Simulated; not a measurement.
# λ, α²F and ρ(T) of ScGeB in the AlB2 type

How good a conductor is ScGeB in the AlB2 type when only phonons scatter, and how much computing does the answer need?

Calculated with an electronic-structure code; DFT LDA, scalar-relativistic, plane waves, PAW; PAW set soft_1.

The structure was built from a prototype and need not be the compound's stable phase.

## (1) Set-up

Symmetry: P-6m2, No. 187, hexagonal system. The conventional cell has a = 3.917 Å, b = 3.917 Å, c = 4.112 Å, α = 90.00°, β = 90.00°, γ = 120.00°. Nearest to Sc lie 6 B at 3.06 Å and 6 Ge at 3.06 Å. Nearest to B lie 3 Ge at 2.26 Å and 6 Sc at 3.06 Å. Nearest to Ge lie 3 B at 2.26 Å and 6 Sc at 3.06 Å. Farther neighbours are not listed.

## (2) Rough relaxation

The start is far from rest, so a relaxation with loose thresholds does the first part.

input.yaml

```yaml
crystal:
  lattice:
    - [3.91657, 0.0, 0.0]
    - [-1.95828, 3.39185, 0.0]
    - [0.0, 0.0, 4.1124]
  atoms:
    - { symbol: Sc, position: [0.0, 0.0, 0.0] }
    - { symbol: B, position: [0.33333333, 0.66666667, 0.5] }
    - { symbol: Ge, position: [0.66666667, 0.33333333, 0.5] }
kpoints:
  mp_grid: { grid: [6, 6, 6] }
hamiltonian:
  xc: lda
  pseudopotentials: { kind: paw, paw: { folder: soft_1 }, xc_functional: pbe }
scf:
  occupations: { method: gaussian, width: 0.1 }
output:
  forces: true
  stress: true
  eigenvalues: true
relax:
  adjacent_minimum: "off"
  f_tol: 0.05
  max_steps: 80
  cell: { stress_tol: 0.5 }
```

Launch:

```
$ dft run input.yaml --threads 4 --pin off --max-ram 12288MiB --backend cpu --events-out ev --progress --plain --runs-dir out
```

Numbers of over 12 decimals in the logs are rounded to 6 here.

Output:

```text
The last accepted step is kept in <dir> (removed where the run ends without a failure and the disk answers)
Engine: dft, x86_64-unknown-linux-gnu
Pseudopotentials: kind: paw
Pseudopotential: Sc, paw, valence charge 11, recommended cutoff 420 eV (normal), soft_1/Sc.paw
Pseudopotential: B, paw, valence charge 3, recommended cutoff 420 eV (normal), soft_1/B.paw
Pseudopotential: Ge, paw, valence charge 14, recommended cutoff 420 eV (normal), soft_1/Ge.paw
Functional definition: SPW92
  exchange = slater_x
  correlation = pw_c
Crystal: 3 atoms, lattice volume = 54.631 Å³
Basis set: ecut = 420 eV, 1105 PW (Γ)
Bands: 18, of which v1, the nominal top of the filled ones, is band 14 counted from 1 (13 counted from 0)
Symmetry: 12 space group operations
Space group: P-6m2 (ITA 187), of the structure as read, at distance tolerance 3.8e-5 Å
k-points: 28 of 216 (time reversal used)
Non-local potential: Sc, projectors of the file, l = 0: 3, l = 1: 2, l = 2: 3, l = 3: 1
Non-local potential: B, projectors of the file, l = 0: 2, l = 1: 2, l = 2: 1
Non-local potential: Ge, projectors of the file, l = 0: 2, l = 1: 2, l = 2: 3, l = 3: 1
PAW form: soft (Blöchl's): semilocal exchange-correlation on the pseudo side does not see the compensation charge
PAW frozen core: Sc, regenerated for the run's functional, and the local potential with it (the file was generated under x = pbe(κ = 0.804, μ = 0.219515), c = pbe(β = 0.066725))
PAW frozen core: B, regenerated for the run's functional, and the local potential with it (the file was generated under x = pbe(κ = 0.804, μ = 0.219515), c = pbe(β = 0.066725))
PAW frozen core: Ge, regenerated for the run's functional, and the local potential with it (the file was generated under x = pbe(κ = 0.804, μ = 0.219515), c = pbe(β = 0.066725))
PAW one-centre angular grid: Sc, 590 points (default); XC on 64 Gauss nodes
PAW one-centre angular grid: B, 110 points (default); XC on 64 Gauss nodes
PAW one-centre angular grid: Ge, 590 points (default); XC on 64 Gauss nodes
Initial density: superposition of atomic densities (chi_scale 0.1, normalization cell, long waves kept (reshape's long-wave potential 0.00 eV rms))
Initial wavefunctions: pseudopotential atomic-orbital guess
Functional: x = slater, c = lda
SCF iter   1: F=—  HF=-6454.754730 eV  |F-HF|=—  |Δ(HF+E_count)|=         —  Δρ=3.33e-2  dr2=8.88e-1  ethr=3.10e-3  ⟨swp⟩=4.8  Hψ=2017  notcnv=0
preconditioner: auto → Resta (q_TF=auto, 2.441 Å⁻¹)  ε∞=3.3  [insulator: Δε(μ)=0.122 eV  Ē_g=14.862 eV  σ=0.100 eV  W_gap=0.58  n_scr=20 (ndim 8)  ℏωp=22.5 eV  f_vac=0.000  D(μ)=1.29/eV (n_scr^D=8)  ε∞_Penn≈3.3]
SCF iter   2: F=—  HF=-6454.506438 eV  |F-HF|=—  |Δ(HF+E_count)|=   2.48e-1  Δρ=1.38e-2  dr2=8.83e-2  ethr=3.10e-3  ⟨swp⟩=2.2  Hψ=1078  notcnv=0
preconditioner: auto → Kerker (q_TF=auto, 2.441 Å⁻¹)  [metal: Δε(μ)=0.037 eV  Ē_g=6.265 eV  σ=0.100 eV  W_gap=0.20  n_scr=20 (ndim 8)  ℏωp=15.9 eV  f_vac=0.000  D(μ)=2.02/eV (n_scr^D=20)]
SCF iter   3: F=—  HF=-6454.493972 eV  |F-HF|=—  |Δ(HF+E_count)|=   1.25e-2  Δρ=7.09e-3  dr2=2.07e-2  ethr=3.15e-4  ⟨swp⟩=2.0  Hψ=896  notcnv=0
SCF iter   4: F=—  HF=-6454.493569 eV  |F-HF|=—  |Δ(HF+E_count)|=   4.03e-4  Δρ=2.34e-3  dr2=2.64e-3  ethr=7.40e-5  ⟨swp⟩=2.0  Hψ=827  notcnv=0
SCF iter   5: F=—  HF=-6454.493536 eV  |F-HF|=—  |Δ(HF+E_count)|=   3.28e-5  Δρ=4.15e-4  dr2=1.05e-4  ethr=9.43e-6  ⟨swp⟩=2.0  Hψ=647  notcnv=0
SCF iter   6: F=—  HF=-6454.493512 eV  |F-HF|=—  |Δ(HF+E_count)|=   2.40e-5  Δρ=9.09e-5  dr2=7.39e-6  ethr=3.77e-7  ⟨swp⟩=2.0  Hψ=764  notcnv=0
SCF iter   7: F=—  HF=-6454.493511 eV  |F-HF|=—  |Δ(HF+E_count)|=   1.24e-6  Δρ=5.52e-5  dr2=2.02e-6  ethr=2.64e-8  ⟨swp⟩=2.1  Hψ=820  notcnv=0
SCF iter   8: F=—  HF=-6454.493510 eV  |F-HF|=—  |Δ(HF+E_count)|=   7.47e-7  Δρ=1.25e-5  dr2=1.62e-7  ethr=7.22e-9  ⟨swp⟩=2.0  Hψ=847  notcnv=0
SCF iter   9: F=-6454.493510 eV  HF=-6454.493510 eV  |F-HF|=1.12e-8  |Δ(HF+E_count)|=   3.27e-9  Δρ=4.03e-6  dr2=1.73e-8  ethr=3.57e-10  ⟨swp⟩=4.1  Hψ=1556  notcnv=0
SCF 1 converged in 9 iterations: F = -6454.493510 eV  dr2 = 1.73e-8
  greatest PAW one-centre occupation: 0.998 electrons in one spin orbital (limit 2), on the Ge atom at site 2 (counted from 0), in its partial waves of l = 2
relax step   1: F+E_penalty+E_count = -6454.49351019 eV  Δ(F+E_penalty+E_count) = +0.000e0 eV  max|allowed force component| = 1.187e-16 eV/Å  Δτ_max = 0.0000 Å  P = -24.236 GPa  Ω = 54.631 Å³  (9 SCF iters, dr2 threshold 1.00e-7 eV, accepted)
Crystal: 3 atoms, lattice volume = 47.206 Å³
Basis set: ecut = 420 eV, 925 PW (Γ)
Initial density: handed on by an earlier stage of this run
Initial wavefunctions: those handed on with the density
iter 1 solved again at ethr=2.38e-4 eV; its pass at ethr=3.10e-3 eV (dr2=6.66e-2 eV) is discarded
SCF iter   1: F=—  HF=-6455.565692 eV  |F-HF|=—  |Δ(HF+E_count)|=         —  Δρ=9.78e-3  dr2=6.81e-2  ethr=2.38e-4  ⟨swp⟩=1.0  Hψ=2949  notcnv=0
preconditioner: auto → none  [metal: Δε(μ)=0.050 eV  Ē_g=6.968 eV  σ=0.100 eV  W_gap=0.26  n_scr=8 (ndim 8)  ℏωp=17.1 eV  f_vac=0.000  D(μ)=1.00/eV (n_scr^D=8)]
SCF iter   2: F=—  HF=-6455.545384 eV  |F-HF|=—  |Δ(HF+E_count)|=   2.03e-2  Δρ=3.19e-3  dr2=6.44e-3  ethr=2.38e-4  ⟨swp⟩=2.0  Hψ=755  notcnv=0
SCF iter   3: F=—  HF=-6455.543512 eV  |F-HF|=—  |Δ(HF+E_count)|=   1.87e-3  Δρ=1.67e-3  dr2=9.64e-4  ethr=2.30e-5  ⟨swp⟩=2.9  Hψ=788  notcnv=0
SCF iter   4: F=—  HF=-6455.543467 eV  |F-HF|=—  |Δ(HF+E_count)|=   4.46e-5  Δρ=8.65e-4  dr2=5.36e-4  ethr=3.44e-6  ⟨swp⟩=2.0  Hψ=876  notcnv=0
SCF iter   5: F=—  HF=-6455.543360 eV  |F-HF|=—  |Δ(HF+E_count)|=   1.07e-4  Δρ=2.13e-4  dr2=7.96e-6  ethr=1.91e-6  ⟨swp⟩=2.2  Hψ=659  notcnv=0
SCF iter   6: F=—  HF=-6455.543361 eV  |F-HF|=—  |Δ(HF+E_count)|=   9.36e-7  Δρ=5.31e-5  dr2=3.90e-7  ethr=2.84e-8  ⟨swp⟩=2.1  Hψ=672  notcnv=0
SCF iter   7: F=-6455.543361 eV  HF=-6455.543361 eV  |F-HF|=1.61e-8  |Δ(HF+E_count)|=   2.12e-7  Δρ=6.88e-6  dr2=2.02e-8  ethr=1.07e-9  ⟨swp⟩=4.4  Hψ=1982  notcnv=0
SCF 2 converged in 7 iterations: F = -6455.543361 eV  dr2 = 2.02e-8
relax step   2: F+E_penalty+E_count = -6455.54336129 eV  Δ(F+E_penalty+E_count) = -1.050e0 eV  max|allowed force component| = 2.251e-16 eV/Å  Δτ_max = 0.0000 Å  P = -19.255 GPa  Ω = 47.206 Å³  energy of the carried Pulay correction = +2.123e-3 eV  (7 SCF iters, dr2 threshold 3.00e-7 eV, accepted)
Crystal: 3 atoms, lattice volume = 40.959 Å³
Basis set: ecut = 420 eV, 787 PW (Γ)
iter 1 solved again at ethr=3.68e-4 eV; its pass at ethr=3.10e-3 eV (dr2=1.03e-1 eV) is discarded
SCF iter   1: F=—  HF=-6456.107188 eV  |F-HF|=—  |Δ(HF+E_count)|=         —  Δρ=1.29e-2  dr2=1.05e-1  ethr=3.68e-4  ⟨swp⟩=1.0  Hψ=2972  notcnv=0
preconditioner: auto → none  [metal: Δε(μ)=0.081 eV  Ē_g=20.372 eV  σ=0.100 eV  W_gap=0.42  n_scr=8 (ndim 8)  ℏωp=29.6 eV  f_vac=0.000  D(μ)=0.94/eV (n_scr^D=2)]
SCF iter   2: F=—  HF=-6456.079924 eV  |F-HF|=—  |Δ(HF+E_count)|=   2.73e-2  Δρ=5.47e-3  dr2=2.42e-2  ethr=3.68e-4  ⟨swp⟩=2.1  Hψ=759  notcnv=0
SCF iter   3: F=—  HF=-6456.073525 eV  |F-HF|=—  |Δ(HF+E_count)|=   6.40e-3  Δρ=1.50e-3  dr2=7.13e-4  ethr=8.66e-5  ⟨swp⟩=2.0  Hψ=768  notcnv=0
SCF iter   4: F=—  HF=-6456.073206 eV  |F-HF|=—  |Δ(HF+E_count)|=   3.19e-4  Δρ=4.14e-4  dr2=3.31e-5  ethr=2.55e-6  ⟨swp⟩=2.3  Hψ=755  notcnv=0
SCF iter   5: F=—  HF=-6456.073212 eV  |F-HF|=—  |Δ(HF+E_count)|=   5.54e-6  Δρ=8.14e-5  dr2=1.12e-6  ethr=1.18e-7  ⟨swp⟩=2.0  Hψ=785  notcnv=0
SCF iter   6: F=-6456.073212 eV  HF=-6456.073212 eV  |F-HF|=1.08e-7  |Δ(HF+E_count)|=   5.45e-7  Δρ=1.59e-5  dr2=1.33e-7  ethr=1.07e-9  ⟨swp⟩=5.1  Hψ=2091  notcnv=0
SCF 3 converged in 6 iterations: F = -6456.073212 eV  dr2 = 1.33e-7
relax step   3: F+E_penalty+E_count = -6456.07321224 eV  Δ(F+E_penalty+E_count) = -5.299e-1 eV  max|allowed force component| = 1.789e-16 eV/Å  Δτ_max = 0.0000 Å  P = -5.480 GPa  Ω = 40.959 Å³  energy of the carried Pulay correction = +4.164e-3 eV  (6 SCF iters, dr2 threshold 3.00e-7 eV, accepted)
[...]
relax step   4: F+E_penalty+E_count = -6456.11044086 eV  Δ(F+E_penalty+E_count) = -3.723e-2 eV  max|allowed force component| = 1.156e-16 eV/Å  Δτ_max = 0.0000 Å  P = +0.805 GPa  Ω = 38.985 Å³  energy of the carried Pulay correction = +4.870e-3 eV  (6 SCF iters, dr2 threshold 3.00e-7 eV, accepted)
[...]
relax step   5: F+E_penalty+E_count = -6456.11269168 eV  Δ(F+E_penalty+E_count) = -2.251e-3 eV  max|allowed force component| = 3.362e-16 eV/Å  Δτ_max = 0.0000 Å  P = +0.006 GPa  Ω = 38.997 Å³  energy of the carried Pulay correction = +4.869e-3 eV  (5 SCF iters, dr2 threshold 3.00e-7 eV, accepted)
[...]
relax step   6: F+E_penalty+E_count = -6456.11306312 eV  Δ(F+E_penalty+E_count) = -3.714e-4 eV  max|allowed force component| = 1.049e-16 eV/Å  Δτ_max = 0.0000 Å  P = +0.013 GPa  Ω = 39.048 Å³  energy of the carried Pulay correction = +4.850e-3 eV  (4 SCF iters, dr2 threshold 3.00e-7 eV, accepted)
Initial wavefunctions: pseudopotential atomic-orbital guess (no wavefunctions were taken with the density)
iter 1 solved again at ethr=4.95e-8 eV; its pass at ethr=3.10e-3 eV (dr2=1.38e-5 eV) is discarded
SCF iter   1: F=—  HF=-6456.110693 eV  |F-HF|=—  |Δ(HF+E_count)|=         —  Δρ=2.46e-4  dr2=2.89e-6  ethr=4.95e-8  ⟨swp⟩=3.0  Hψ=3397  notcnv=0
preconditioner: auto → none  [insulator: Δε(μ)=0.187 eV  Ē_g=20.656 eV  σ=0.100 eV  W_gap=0.81  n_scr=8 (ndim 8)  ℏωp=30.3 eV  f_vac=0.000  D(μ)=0.41/eV (n_scr^D=0)  ε∞_Penn≈3.2]
SCF iter   2: F=—  HF=-6456.110695 eV  |F-HF|=—  |Δ(HF+E_count)|=   1.72e-6  Δρ=1.35e-4  dr2=1.32e-6  ethr=1.03e-8  ⟨swp⟩=2.0  Hψ=644  notcnv=0
SCF iter   3: F=—  HF=-6456.110696 eV  |F-HF|=—  |Δ(HF+E_count)|=   1.03e-6  Δρ=3.50e-5  dr2=1.99e-7  ethr=4.71e-9  ⟨swp⟩=2.0  Hψ=780  notcnv=0
SCF iter   4: F=—  HF=-6456.110696 eV  |F-HF|=—  |Δ(HF+E_count)|=   2.70e-8  Δρ=9.78e-6  dr2=3.55e-8  ethr=7.11e-10  ⟨swp⟩=2.0  Hψ=839  notcnv=0
SCF iter   5: F=-6456.110696 eV  HF=-6456.110696 eV  |F-HF|=1.82e-9  |Δ(HF+E_count)|=   5.58e-9  Δρ=2.71e-6  dr2=2.69e-9  ethr=1.07e-11  ⟨swp⟩=2.6  Hψ=1881  notcnv=0
SCF 7 converged in 5 iterations: F = -6456.110696 eV  dr2 = 2.69e-9
relax step   7: F+E_penalty+E_count = -6456.11069576 eV  Δ(F+E_penalty+E_count) = +2.367e-3 eV  max|allowed force component| = 1.234e-16 eV/Å  Δτ_max = 0.0000 Å  P = -0.033 GPa  Ω = 39.048 Å³  stress off target by 4.05e-2 GPa  SCF on the basis re-selected at this cell (its energy is not comparable with the rows above)  (5 SCF iters)
basis re-selected at this cell: Δ(F+E_penalty+E_count) = +2.367e-3 eV, ΔP = -0.046 GPa vs the last step (what re-selecting the basis moved, of the pressure what is left beyond the Pulay correction that the steps carried, after the strain that the cell walked since its last selection, with what the two solves' SCF thresholds leave and, on support functions, any second-order correction that the steps lacked; it is no measure of the basis error at this ecutwfc). The dense FFT grid was sized anew with the basis: this SCF ran on 24×24×25 points, the steps before it on 27×27×30, so part of this shift can come from that change (see relax.cell in the input reference). [rest of the remark cut]
SCF converged after 5 iterations
Free energy (F): -6456.110696 eV
Harris-Foulkes:  -6456.110696 eV  (|F-HF|=1.82e-9)
Internal energy: -6456.108650 eV  (E = F + TS)
E sigma→0 (E₀):  -6456.109673 eV
Entropy (-TS):   -0.002045 eV (-0.682 meV/atom)
Fermi energy:    13.721690 eV
--- Per-component energies (eV) ---
  E_band       = -189.804580
  E_kinetic    = 357.135034
  E_local      = -2655.259093  (includes V_loc(G=0)·N_el)
  E_nonlocal   = 377.077527
  E_hartree    = 1210.666835
  E_xc         = -192.454639
  E_vxc        = -213.825070  (∫ρ·V_xc dr)
  E_paw        = -2953.879185  (= ΣΔE_a)
  E_vpaw       = -476.267289  (= ΣTr[D̂ρ^β])
  E_aug_tail   = 0.000046  (compensation charges beyond the density's cutoff)
  E_ewald      = -2601.654259
  E_core_change = 2.259084  (= ΣΔE_core)
  E_smearing   = -0.002045  (= −TS)
  E_closure    = 0.000000  (closes the sum)
  Σ components = -6456.110696   (vs F -6456.110696, Δ=0.00e0)
--- Forces (eV/Å), atoms counted from 1 ---
  atom   1  Sc     0.00000000    -0.00000000    -0.00000000
  atom   2  B     -0.00000000    -0.00000000     0.00000000
  atom   3  Ge     0.00000000     0.00000000     0.00000000
  max |Σ_I F_I| component: 7.40e-17 eV/Å
--- Stress (GPa, compression-positive) ---
       -0.040485       0.000000       0.000000
       -0.000000      -0.040485      -0.000000
        0.000000      -0.000000      -0.018674
  P = ⅓ Tr σ = -0.0332 GPa (-0.332 kbar)
--- Band table (eV; the first three rows and the last of 28) ---
  k-point 0: bands = [... 10 lower, 10.8933, 10.8933, 10.9614, 12.3243, 15.5994, 15.8621, 15.8621, 16.3856]
  k-point 1: bands = [... 10 lower, 9.3587, 11.1022, 11.1022, 13.6357, 14.7576, 14.7576, 15.8011, 16.4259]
  k-point 2: bands = [... 10 lower, 7.5266, 11.6356, 11.6356, 13.8582, 13.8582, 15.0610, 15.3760, 15.3760]
  k-point 27: bands = [... 10 lower, 5.0782, 7.7851, 10.3198, 10.8220, 16.5672, 16.9660, 17.2295, 17.3063]
--- Relaxed structure (6 steps of the walk, 6 accepted, 1 SCFs on fresh bases) ---
  F+E_penalty+E_count = -6456.11069576 eV   max|allowed force component| = 1.234e-16 eV/Å   (the final SCF, on the basis selected at the relaxed cell)
  cell:  # Å, volume = 39.0484 Å³
    - [3.515783, -2.5913466041172642e-6, 0.0]
    - [-1.757889, 3.044759, 0.0]
    - [0.0, 0.0, 3.647775]
  atoms:
    - { symbol: Sc, position: [0, 0, 0.0] }
    - { symbol: B, position: [0.333333, 0.666667, 0.500000] }
    - { symbol: Ge, position: [0.666667, 0.333333, 0.500000] }
```

Run time: 7.4 s. Hardware: 4 threads of Intel Xeon Platinum 8488C (Sapphire Rapids), shared host; peak memory 0.5 GiB; 27 s of CPU time.

Relaxation path:

```
step  energy less that of the first step (eV)  largest force component (eV/Å)  pressure (GPa)  volume (Å³)
   1                                   0.0000                          0.0000          -24.24        54.63
   2                                  -1.0499                          0.0000          -19.25        47.21
   3                                  -1.5797                          0.0000           -5.48        40.96
   4                                  -1.6169                          0.0000            0.81        38.99
   5                                  -1.6192                          0.0000            0.01        39.00
   6                                  -1.6196                          0.0000            0.01        39.05
  7*                                  -1.6172                          0.0000           -0.03        39.05
```

Relaxation steps marked * repeat the geometry before them on a plane-wave basis chosen anew for their cell, so energy and pressure can jump there.

Forces are held to the 12 operations that the run works with; a distortion that breaks them can't arise in this run.

```
conventional cell, symmetrised  before  after   change
                         a (Å)   3.917  3.516  -10.2 %
                         b (Å)   3.917  3.516  -10.2 %
                         c (Å)   4.112  3.648  -11.3 %
              volume (Å³/atom)   18.21  13.02  -28.5 %
```

The relaxed structure:

```xyz
3
Lattice="3.5158 0.0000 0.0000 -1.7579 3.0448 0.0000 0.0000 0.0000 3.6478" Properties=species:S:1:pos:R:3 pbc="T T T"
Sc    0.0000    0.0000    0.0000
B     0.0000    2.0298    1.8239
Ge    1.7579    1.0149    1.8239
```

This step gave:

```yaml
pressure: -0.03321 GPa
volume_per_atom: 13.02 Å³/atom
metallic_on_mesh: yes
gap_on_the_k_mesh: 0 eV
```

The largest force is now zero by symmetry and the largest stress component 0.040 GPa.

## (3) Relaxing cell and atoms

The structure is brought to rest under this functional.

input.yaml, the sections that differ from step 2:

```yaml
crystal:
  lattice:
    - [3.5157831333, -2.5913e-06, 0.0]
    - [-1.7578893225, 3.0447588033, 0.0]
    - [0.0, 0.0, 3.6477747516]
  atoms:
    - { symbol: Sc, position: [0.0, 0.0, 0.0] }
    - { symbol: B, position: [0.3333333333, 0.6666666667, 0.5] }
    - { symbol: Ge, position: [0.6666666667, 0.3333333333, 0.5] }
kpoints:
  mp_grid: { grid: [9, 9, 8] }
relax:
  adjacent_minimum: "off"
  f_tol: 0.005
  max_steps: 80
  cell: { stress_tol: 0.05 }
# hamiltonian, scf, output: as in step 2
```

Output:

```text
[the first part of the log is left out]
  E_paw        = -2953.883579  (= ΣΔE_a)
  E_vpaw       = -476.280197  (= ΣTr[D̂ρ^β])
  E_aug_tail   = 0.000046  (compensation charges beyond the density's cutoff)
  E_ewald      = -2600.521607
  E_core_change = 2.259084  (= ΣΔE_core)
  E_smearing   = -0.001858  (= −TS)
  E_closure    = -0.000000  (closes the sum)
  Σ components = -6456.135832   (vs F -6456.135832, Δ=0.00e0)
[...]
--- Stress (GPa, compression-positive) ---
       -0.001328      -0.000000       0.000000
        0.000000      -0.001328       0.000000
        0.000000       0.000000       0.005291
  P = ⅓ Tr σ = 0.0009 GPa (0.009 kbar)
--- Band table (eV; the first three rows and the last of 60) ---
[...]
--- Relaxed structure (4 steps of the walk, 4 accepted, 1 SCFs on fresh bases) ---
[...]
cell:  # Å, volume = 39.0899 Å³
    - [3.510712, -2.587572963471893e-6, 0.0]
    - [-1.755354, 3.040367, 0.0]
    - [0.0, 0.0, 3.662214]
  atoms:
    - { symbol: Sc, position: [0, 0, 0.0] }
    - { symbol: B, position: [0.333333, 0.666667, 0.5] }
    - { symbol: Ge, position: [0.666667, 0.333333, 0.5] }
```

It took 7 s on 4 threads; peak memory 0.53 GiB; 26 s of CPU time.

The steps of the relaxation:

```
step  energy less that of the first step (eV)  largest force component (eV/Å)  pressure (GPa)  volume (Å³)
   1                                   0.0000                          0.0000           -0.05        39.05
   2                                  -0.0003                          0.0000           -0.23        39.15
   3                                  -0.0004                          0.0000           -0.04        39.10
   4                                  -0.0004                          0.0000            0.00        39.09
   5                                  -0.0004                          0.0000            0.00        39.09
```

The log counts 1 steps on a newly chosen plane-wave basis, not all of them marked here; energy and pressure can jump at such steps.

```
conventional cell, symmetrised  before  after  change
                         a (Å)   3.516  3.511  -0.1 %
                         b (Å)   3.516  3.511  -0.1 %
                         c (Å)   3.648  3.662  +0.4 %
              volume (Å³/atom)   13.02  13.03  +0.1 %
```

The relaxed structure:

```cif
data_structure
_symmetry_space_group_name_H-M 'P 1'
_symmetry_Int_Tables_number 1
_cell_length_a 3.5107
_cell_length_b 3.5107
_cell_length_c 3.6622
_cell_angle_alpha 90.000
_cell_angle_beta 90.000
_cell_angle_gamma 120.000
_cell_volume 39.09
loop_
_atom_site_label
_atom_site_type_symbol
_atom_site_fract_x
_atom_site_fract_y
_atom_site_fract_z
_atom_site_occupancy
Sc1 Sc 0.00000 0.00000 0.00000 1
B2 B 0.33333 0.66667 0.50000 1
Ge3 Ge 0.66667 0.33333 0.50000 1
```

This step gave:

| Item | Value |
| --- | --- |
| pressure | 8.78e-4 GPa |
| volume per atom | 13.03 Å³/atom |

The largest force is now zero by symmetry and the largest stress component 0.0053 GPa.

[end of part 1 of 5]

[Logs are printed without paths, hosts, clocks, repeated set-up lines and the standing remarks that a program may print on its own settings, such as how far it seeks lower states.]

[Hosts, paths, dates, database ids (printed as entryN), source tags and the programs' standing remarks are cut or masked in the printed files.]
